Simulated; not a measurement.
# Stack of 1T-CdCl2 under 1T-ZrSSe, shifted by a third of the diagonal in a perpendicular field, part 2 of 2

Wanted: the out-of-plane response of the stack of 1T-CdCl2 under 1T-ZrSSe, shifted by a third of the diagonal. A positive field points along +c.

Plane-wave DFT, PBE-D3(BJ), built-in PAW.

So far. Step 2 (Relaxation): The lattice constant a goes from 3.825 to 3.749 Å.

## Step 3: Atoms held, field 0, start network

A sawtooth potential applies the field, turning back in the middle of the vacuum. With the dipole correction the typed value is the field outside the slab. The induced dipole is small, so the SCF threshold is tight.

The cell differs from the one that the last finished run ended in (c 47.391 → 27.086 Å).

input.yaml reads:

```yaml
crystal:
  lattice:
    - [3.7494928836, 0.0, 0.0]
    - [-1.8747464418, 3.2471560885, 0.0]
    - [0.0, 0.0, 27.0855067195]
  atoms:
    - { symbol: Cl, position: [0.6666666667, 0.3333333333, 0.3322810274] }
    - { symbol: Cd, position: [0.0, 0.0, 0.387888902] }
    - { symbol: Cl, position: [0.3333333333, 0.6666666667, 0.4432397458] }
    - { symbol: Se, position: [0.0, 0.0, 0.5569612617] }
    - { symbol: Zr, position: [0.3333333333, 0.6666666667, 0.6169215739] }
    - { symbol: S, position: [0.6666666667, 0.3333333333, 0.6677189726] }
kpoints:
  mp_grid: { grid: [12, 12, 1] }
  band_path:
    path: [[0, 0, 0], [0.5, 0, 0], [0.33333333, 0.33333333, 0], [0, 0, 0]]
    npoints: 16
hamiltonian:
  xc: pbe
  dispersion: d3bj
scf:
  occupations: { method: fermi_dirac, width: 0.02585 }
  convergence: { dr2_threshold: 1.0e-10 }
efield:
  axis: 3
  dipole_correction: true
  ramp_position: 0.97
  ramp_width: 0.06
  amplitude: 0
output:
  dos: { projected: true, e_range: [-6, 5] }
  write_potential: true
  write_density: true
  volumetric_format: npy
  elf: true
```

Command:

```console
$ dft run input.yaml --threads 2 --pin off --max-ram 4096MiB --backend cpu --events-out ev --progress --plain --runs-dir out
```

Numbers of over 12 decimals in the logs are rounded to 6 here.

Output:

```text
[...]
Crystal: 6 atoms, lattice volume = 329.771 Å³
Basis set: ecut = 420 eV, 6475 PW (Γ)
Bands: 41, of which v1, the nominal top of the filled ones, is band 34 counted from 1 (33 counted from 0)
Symmetry: 6 space group operations
[...]
k-points: 19 of 144 (time reversal used)
[...]
SCF iter   1: F=—  HF=-20977.571375 eV  |F-HF|=—  |Δ(HF+E_count)|=         —  Δρ=8.89e-4  dr2=5.05e-3  ethr=1.77e-3  p=0.009 e·Å  D=4.94e-3 V/Å  ΔV_dip=-0.13 eV  dr2_dipole=2.14e-5  V_vac-E_F(+/−)=5.46/5.60 eV  ⟨swp⟩=10.7  Hψ=3708  notcnv=0  defer=3
efield: sawtooth ramp at fractional position 0.9700 (set: `efield.ramp_position`, or a place that a band, a saddle search or an elastic batch's reference lends), width 0.0600; the density the first Hamiltonian is built on has a dipole p = 0.009 e·Å; the dipole correction subtracts the counter field D = 4.94e-3 V/Å, which shifts the + side's vacuum level by -0.13 eV against the − side's; the planar-averaged density in the ramp window peaks in size at 8.6e-6 e/Å³
[...]
SCF iter   2: F=—  HF=-20977.573841 eV  |F-HF|=—  |Δ(HF+E_count)|=   2.47e-3  Δρ=5.28e-4  dr2=2.31e-3  ethr=7.42e-6  p=0.011 e·Å  D=5.84e-3 V/Å  ΔV_dip=-0.16 eV  dr2_dipole=5.65e-4  V_vac-E_F(+/−)=5.43/5.59 eV  ⟨swp⟩=2.5  Hψ=1709  notcnv=0  defer=41
[...]
SCF iter  11: F=-20977.574313 eV  HF=-20977.574313 eV  |F-HF|=9.46e-11  |Δ(HF+E_count)|=  2.04e-10  Δρ=9.48e-8  dr2=4.25e-11  ethr=1.00e-12  p=0.003 e·Å  D=1.51e-3 V/Å  ΔV_dip=-0.04 eV  dr2_dipole=4.24e-12  V_vac-E_F(+/−)=5.49/5.54 eV  ⟨swp⟩=11.4  Hψ=2307  notcnv=0
SCF 1 converged in 11 iterations: F = -20977.574313 eV  dr2 = 4.25e-11
[...]
NSCF: frozen V_eff on 49 k-points
efield: sawtooth ramp at fractional position 0.9700 (kept from the solve that this one continues, or follows in the run), width 0.0600; the density the first Hamiltonian is built on has a dipole p = 0.003 e·Å; the dipole correction subtracts the counter field D = 1.51e-3 V/Å, which shifts the + side's vacuum level by -0.04 eV against the − side's; the planar-averaged density in the ramp window peaks in size at 4.9e-6 e/Å³
WARN: The output density's exchange-correlation potential varies sharply where the density is thin. Do not read a vacuum level from v_tot or v_xc, or from such a field of the output density. On a cell that repeats whose density bears no net charge and no dipole along the vacuum's axis use v_es (v_loc + v_h of the components); under efield.dipole_correction with no amplitude use v_es + v_field, which holds any externa [...]
SCF converged after 11 iterations
Free energy (F): -20977.574313 eV
[...]
Internal energy: -20977.574312 eV  (E = F + TS)
E sigma→0 (E₀):  -20977.574313 eV
Fermi energy:    0.195188 eV
Dipole field:    D = 0.001509 V/Å  (p = 0.002751 e·Å, saw-weighted, corrected)
Work function:   Φ+ = 5.4945 eV   Φ− = 5.5354 eV
Levels:          The Fermi level and band energies are counted from a zero that moves with the ramp; work functions are not
[...]
--- Band table (eV; the first three rows and the last of 19) ---
  k-point 0: bands = [... 30 lower, -2.1790, -1.1481, -0.1941, -0.1941, 1.0928, 1.0928, 1.7968, 2.0987, ... 3 higher]
  k-point 1: bands = [... 30 lower, -2.1975, -1.0136, -0.6952, -0.4214, 1.1731, 1.3569, 1.9528, 2.2623, ... 3 higher]
  k-point 2: bands = [... 30 lower, -2.2367, -1.6685, -0.7999, -0.7714, 1.1081, 1.8262, 2.2726, 2.6019, ... 3 higher]
  k-point 18: bands = [... 30 lower, -2.6188, -2.2961, -2.1157, -1.9502, 1.7788, 2.3098, 2.6144, 3.1718, ... 3 higher]
```

Run time: 72 s. Hardware: 2 threads of Intel Xeon at 2.50GHz (Skylake/Cascade Lake), shared host; peak memory 0.83 GiB; 2.3 min of CPU time.

Reading the cycles: dr2 is the Hartree energy of the density residual (eV), the measure of convergence; HF is the Harris–Foulkes estimate of the energy, which meets the free energy F at convergence.

This step gave:

```
dipole along the normal            : 0.002751 e·Å
gap along the path                 : 0.7973 eV
smallest direct gap along the path : 1.287 eV
step between the vacuum levels     : -0.04089 eV
ionisation energy, upper face      : 5.884 eV
electron affinity, upper face      : 5.087 eV
ionisation energy, lower face      : 5.925 eV
gap, the smaller of path and mesh  : 0.7973 eV
```

Running mean over a fixed 2.7 Å (it still follows the layers) of the planar mean; the ramp of the sawtooth is left out. Table of electron's electrostatic potential energy less the Fermi level by z:

z (Å), electron's electrostatic potential energy less the Fermi level (eV) and a bar from the least value:
```
      3.5       5.54 ##############################
      4.0       5.54 ##############################
      4.5       5.54 ##############################
      5.0       5.53 ##############################
      5.5       5.53 ##############################
      6.0       5.52 ##############################
      6.5       5.45 ##############################
      7.0       5.07 #############################
      7.5       3.67 ##########################
      8.0       1.66 ######################
      8.5      -0.07 ##################
      9.0      -1.92 ##############
      9.5      -3.81 ##########
     10.0      -4.61 ########
     10.5      -4.56 ########
     11.0      -4.64 ########
     11.5      -3.89 #########
     12.0      -2.03 #############
     12.5      -0.27 #################
     13.0       1.03 ####################
     13.5       1.85 ######################
     14.0       1.75 ######################
     14.5       0.36 ###################
     15.0      -1.86 ##############
     15.5      -4.94 #######
     16.0      -6.96 ###
     16.5      -7.86 #
     17.0      -8.18 
     17.5      -7.43 ##
     18.0      -4.69 ########
     18.5      -1.48 ###############
     19.0       0.97 ####################
     19.5       3.12 #########################
     20.0       4.74 ############################
     20.5       5.34 ##############################
     21.0       5.46 ##############################
     21.5       5.49 ##############################
     22.0       5.49 ##############################
     22.5       5.49 ##############################
     23.0       5.49 ##############################
     23.5       5.49 ##############################
```

The density of states has structure finer than the step of the table below, so its rows give means over 0.25 eV, whole bins alone (the curve runs from -6 to 2.38 eV). Peaks (eV: height): -5.610: 15.6, -3.770: 13.5, -3.520: 12.8, -3.160: 17.3, -2.940: 23.2, -2.770: 9.89, -2.500: 32.0.

The density of states by energy, zero at the Fermi level of the run, which the smearing sets inside the gap; means over each step:

```
energy (eV)  density of states (states/eV a cell)
      -5.75                                  1.36
      -5.50                                  5.26
      -5.25                                  1.20
      -5.00                                  1.57
      -4.75                                  3.31
      -4.50                                  3.70
      -4.25                                  5.29
      -4.00                                  6.36
      -3.75                                  8.33
      -3.50                                  7.51
      -3.25                                  6.50
      -3.00                                  11.8
      -2.75                                  5.80
      -2.50                                  9.77
      -2.25                                  2.43
      -2.00                                  2.18
      -1.75                                  3.91
      -1.50                                  3.61
      -1.25                                  2.16
      -1.00                                  2.35
      -0.75                                 0.439
      -0.50                                 0.209
      -0.25                                     0
       0.00                                     0
       0.25                                     0
       0.50                                 0.907
       0.75                                  1.74
       1.00                                  3.07
       1.25                                  2.22
       1.50                                  1.30
       1.75                                  1.68
       2.00                                  3.05
       2.25                                  4.17
```

Projected DOS per atom over height of the atomic layer and energy from the Fermi level. Layers: Cl Cd Cl Se Zr S from below.

Ten even steps from '_' (0.00 states/eV) to '@' (2.77 states/eV), each cell a mean:
```
______..@@..
________==__
________==__
________%%__
________==__
____________
____________
____________
______--__..
______==__::
______%%..--
______==....
**__**==::--
@@..%%::::==
**__++--++%%
**__++==--**
##__##::::==
--__==::--==
--__--......
..__..______
++==++______
____..______
```
Columns: height of the atomic layer (Å) from 9 to 18.1 (not evenly spaced); rows upwards: energy from the Fermi level (eV) from -5.96 to 2.32.

The electronic bands at the labelled points (eV, zero at the Fermi level of the run, which the smearing sets inside the gap):

```
  point  band 31  band 32  band 33  band 34  band 35  band 36  band 37  band 38
      Γ    -2.37    -1.34    -0.39    -0.39     0.90     0.90     1.60     1.90
halfway    -2.58    -2.47    -1.28    -1.05     0.74     2.02     2.34     2.66
      M    -2.55    -2.52    -1.78    -1.40     0.41     2.41     2.45     2.72
halfway    -2.77    -2.48    -2.25    -1.85     1.07     2.34     2.52     2.74
      K    -2.81    -2.49    -2.31    -2.15     1.58     2.11     2.42     2.98
halfway    -2.77    -2.50    -1.87    -1.09     1.24     1.67     2.61     2.80
      Γ    -2.37    -1.34    -0.39    -0.39     0.90     0.90     1.60     1.90
```

Electrostatic potential energy in the ca plane at fractional y = 0.000, with atoms of Cd and Se within 0.2 Å of it. With pseudopotentials it is smooth inside the atoms' cores, unlike the true potential.

Ten even steps from '0' (-22 eV) to '9' (6 eV), each cell a mean:
```
50000068999984144137889999999999999999999999
73000378999997211157888999999999999999999999
87545788999998755677777889999999999999999999
88878888899999988876556778999999999999999999
88888887899999998865456678999999999999999999
88888888899999998865456778999999999999999999
87767788999999877776667888999999999999999999
75212578999998522467778899999999999999999999
61000168999985123147888999999999999999999999
40000058999983255227899999999999999999999999
```
Columns run along c (16.0 Å, from fractional 0.35 to 0.94 of the cell; values clipped at the 3rd and 97th percentile), rows up along a (3.7 Å). Atoms in or near the plane, at fractional coordinates: Cd at (0.39, 0.00), Se at (0.56, 0.00).

ELF in the ca plane at fractional y = 0.000, with atoms of Cd and Se within 0.2 Å of it. It is the smooth field of the valence electrons, not physical close to the nuclei.

Ten even steps from '0' (0.00) to '9' (0.85), each cell a mean:
```
00001368852100017996358862100000000000000000
00111245531110004999888741122210000000000000
23453112212453101688987411246653100000000000
46787411125787400145653111268886310000000000
57898620137898510001221012379997520000000000
57888520136887510013331111369987420000000000
35665211113665200367875211257764210000000000
01221123321222002799998621134431000000000000
00001257642100006998678852111000000000000000
00001379963100017995148863100000000000000000
```
Columns run along c (16.0 Å, from fractional 0.29 to 0.88 of the cell), rows up along a (3.7 Å). Atoms in or near the plane, at fractional coordinates: Cd at (0.39, 0.00), Se at (0.56, 0.00).

Valence density in the ca plane at fractional y = 0.000, with atoms of Cd and Se within 0.2 Å of it. It is the smooth field of the valence electrons, not physical close to the nuclei.

Ten steps, logarithmic in the rise over the least value, from '0' (0 e/Å³) to '9' (34 e/Å³), each cell a mean:
```
00000368852000000137873100000000000000000000
00000145531000000123432100000000000000000000
00000112110000000011111100000000000000000000
00011000001110000000010011111100000000000000
00111100001111000000000011111110000000000000
00111100001110000000000011111100000000000000
00001011100100000001111100111000000000000000
00000123321000000012321100000000000000000000
00000257741000000125652100000000000000000000
00001379862000000148983110000000000000000000
```
Columns run along c (16.0 Å, from fractional 0.29 to 0.88 of the cell), rows up along a (3.7 Å). Atoms in or near the plane, at fractional coordinates: Cd at (0.39, 0.00), Se at (0.56, 0.00).

The gap is 0.80 eV, with the valence edge 5.88 eV and the conduction edge 5.09 eV under the upper vacuum level.

## Step 4: Single point, field 0.1 V/Å

Changes to input.yaml since step 3:

```diff
@@ -26,7 +26,6 @@
   dipole_correction: true
-  ramp_position: 0.97
-  ramp_width: 0.06
-  amplitude: 0
+  ramp_position: 0.9538
+  ramp_width: 0.0934
+  amplitude: 0.1
 output:
-  dos: { projected: true, e_range: [-6, 5] }
   write_potential: true
@@ -34,2 +33 @@
   volumetric_format: npy
-  elf: true
```

Output:

```text
[...]
Crystal: 6 atoms, lattice volume = 329.771 Å³
Basis set: ecut = 420 eV, 6475 PW (Γ)
Bands: 41, of which v1, the nominal top of the filled ones, is band 34 counted from 1 (33 counted from 0)
Symmetry: 6 space group operations
[...]
k-points: 19 of 144 (time reversal used)
[...]
k-point 0: bands = [... 30 lower, -2.2478, -1.0757, -0.1135, -0.1135, 1.1762, 1.1762, 1.7861, 2.1255, ... 3 higher]
  k-point 1: bands = [... 30 lower, -2.2662, -0.9397, -0.6152, -0.3408, 1.2561, 1.4401, 1.9526, 2.2790, ... 3 higher]
  k-point 2: bands = [... 30 lower, -2.3051, -1.5911, -0.7198, -0.6952, 1.1916, 1.9091, 2.2993, 2.5920, ... 3 higher]
  k-point 18: bands = [... 30 lower, -2.6912, -2.2039, -2.0458, -1.8825, 1.8633, 2.3878, 2.6972, 3.1076, ... 3 higher]
[key lines of the parts left out:]
SCF converged after 13 iterations
Free energy (F): -20977.577634 eV
Fermi energy:    0.278181 eV
Dipole field:    D = 0.034942 V/Å  (p = 0.063679 e·Å, saw-weighted, corrected)
```

Run time: 71 s. Hardware: 2 threads; peak memory 0.75 GiB.

The dipole is 0.0637 e·Å, 0.0609 e·Å from its value without field, and the gap 0.802 eV.

## Step 5: Single point, field -0.1 V/Å

Changes to input.yaml since step 4:

```diff
@@ -28,3 +28,3 @@
   ramp_width: 0.0934
-  amplitude: 0.1
+  amplitude: -0.1
 output:
```

Output:

```text
[...]
Crystal: 6 atoms, lattice volume = 329.771 Å³
Basis set: ecut = 420 eV, 6475 PW (Γ)
Bands: 41, of which v1, the nominal top of the filled ones, is band 34 counted from 1 (33 counted from 0)
Symmetry: 6 space group operations
[...]
k-points: 19 of 144 (time reversal used)
[...]
k-point 0: bands = [... 30 lower, -2.1083, -1.2208, -0.2755, -0.2755, 1.0086, 1.0086, 1.7694, 2.1080, ... 3 higher]
  k-point 1: bands = [... 30 lower, -2.1270, -1.0878, -0.7759, -0.5028, 1.0893, 1.2730, 1.9161, 2.2805, ... 3 higher]
  k-point 2: bands = [... 30 lower, -2.1667, -1.7462, -0.8809, -0.8480, 1.0239, 1.7426, 2.2171, 2.6383, ... 3 higher]
  k-point 18: bands = [... 30 lower, -2.5497, -2.3845, -2.1862, -2.0137, 1.6935, 2.2303, 2.5308, 3.2362, ... 3 higher]
[key lines of the parts left out:]
SCF converged after 13 iterations
Free energy (F): -20977.577082 eV
Fermi energy:    0.111435 eV
Dipole field:    D = -0.031905 V/Å  (p = -0.058144 e·Å, saw-weighted, corrected)
```

Wall time 68 s (2 threads); peak memory 0.75 GiB.

The dipole is -0.0581 e·Å, -0.0609 e·Å from its value without field, and the gap 0.793 eV.

## Step 6: Response, atoms held

This step: plane-wave DFT, PBE-D3(BJ), built-in PAW; response to a field along the normal, atoms held.

The dipoles give the slope, and the difference of two potentials shows where the field is screened.

This step gave:

```yaml
equivalent_conductor_thickness_p_eps_0ae: 9.053 Å
distance_between_the_outer_atoms: 9.086 Å
```

The dipole of the cell by applied field:

```
applied field (V/Å)  dipole of the cell (e·Å)
            -0.1000                   -0.0581
             0.0000                   0.00275
             0.1000                    0.0637
```

Local field over the applied field, running mean. From the potentials at -0.1 and 0.1 V/Å; running mean over 2.8 Å. The local field over applied field by z:

z (Å), local field over applied field and a bar:
```
      4.5      1.000 ##############################
      5.0      0.998 ##############################
      5.5      0.994 ##############################
      6.0      0.981 #############################
      6.5      0.944 ############################
      7.0      0.860 ##########################
      7.5      0.729 #####################
      8.0      0.581 #################
      8.5      0.437 ############
      9.0      0.318 ########
      9.5      0.235 ######
     10.0      0.194 ####
     10.5      0.183 ####
     11.0      0.192 ####
     11.5      0.226 #####
     12.0      0.288 #######
     12.5      0.355 ##########
     13.0      0.398 ###########
     13.5      0.401 ###########
     14.0      0.369 ##########
     14.5      0.289 #######
     15.0      0.186 ####
     15.5      0.104 ##
     16.0      0.063 
     16.5      0.053 
     17.0      0.065 
     17.5      0.109 ##
     18.0      0.202 #####
     18.5      0.333 #########
     19.0      0.490 ##############
     19.5      0.652 ###################
     20.0      0.802 ########################
     20.5      0.911 ###########################
     21.0      0.967 #############################
     21.5      0.989 ##############################
     22.0      0.996 ##############################
     22.5      0.999 ##############################
```

The induced electron density oscillates, so the rows of the table below give means over windows of 2.96 Å about each position, cut where the curve ends. Its maxima inside the range that stand out by 2 % of the span (Å: e/Å³ per V/Å): 8.2: 0.00360, 11.1: 8.6e-4, 14.2: 0.00309, 17.1: 4.0e-4. Its minima: 9.9: -8.9e-4, 12.7: -0.00285, 16.2: -7.9e-4, 18.9: -0.00373.

Electrons, planar mean, per unit field. Table of induced electron density by z; means over each step:

```
z (Å)  induced electron density (e/Å³ per V/Å)
 5.57                                   1.0e-4
 8.53                                  0.00138
11.49                                  -6.0e-4
14.45                                   9.5e-4
17.41                                  -7.3e-4
20.37                                 -0.00110
```

The smaller of the gaps on the path and on the k-mesh, counted as 0 under 0.03 eV. The gap by applied field:

```
applied field (V/Å)  gap (eV)
            -0.1000     0.793
             0.0000     0.797
             0.1000     0.802
```

By hand: between -0.1 and 0.1 V/Å the dipole changes by 0.1218 e·Å, a slope of 0.6091 e·Å²/V. A perfect conductor of thickness t has p = ε₀AEt, so t = 180.95 × 0.6091 / 12.175 = 9.05 Å (e/ε₀ = 180.95 V·Å, A in Å²).

The induced dipole is that of a conductor 9.05 Å thick.

## Step 7: Summary of results

```
gap without field                          : 0.797 eV
ionisation energy, upper face              : 5.88 eV
electron affinity, upper face              : 5.09 eV
step between the vacuum levels             : -0.0409 eV
equivalent conductor thickness, atoms held : 9.05 Å
```

In words: The induced dipole equals that of a perfect conductor 9.05 Å thick, while the outer atoms lie 9.09 Å apart; an out-of-plane ε follows only once a thickness t is chosen, by 1 − 1/ε = 9.05 Å / t. The two faces differ: the vacuum level above lies 0.04 eV lower than the one below. The gap stays within 0.01 eV of 0.80 eV over the fields run, up to 0.1 V/Å in size. Semilocal functionals give gaps that are too small, and excitons are not included. Spin-orbit coupling is left out, which matters for the bands of elements this heavy.

[Logs are printed without paths, hosts, clocks, repeated set-up lines and the standing remarks that a program may print on its own settings, such as how far it seeks lower states.]

[Hosts, paths, dates, database ids (printed as entryN), source tags and the programs' standing remarks are cut or masked in the printed files.]

[Maps of the electrostatic potential energy from the program leave out the sawtooth potential of an applied field or a dipole correction, so their vacuum need not be flat; planar profiles and work functions include it.]

[The density of states shown here was stored with 400 of the rows of the run's finer table, so its peaks can read low, often by over a quarter, or be missed, and its means over a window can be off by a tenth or more.]
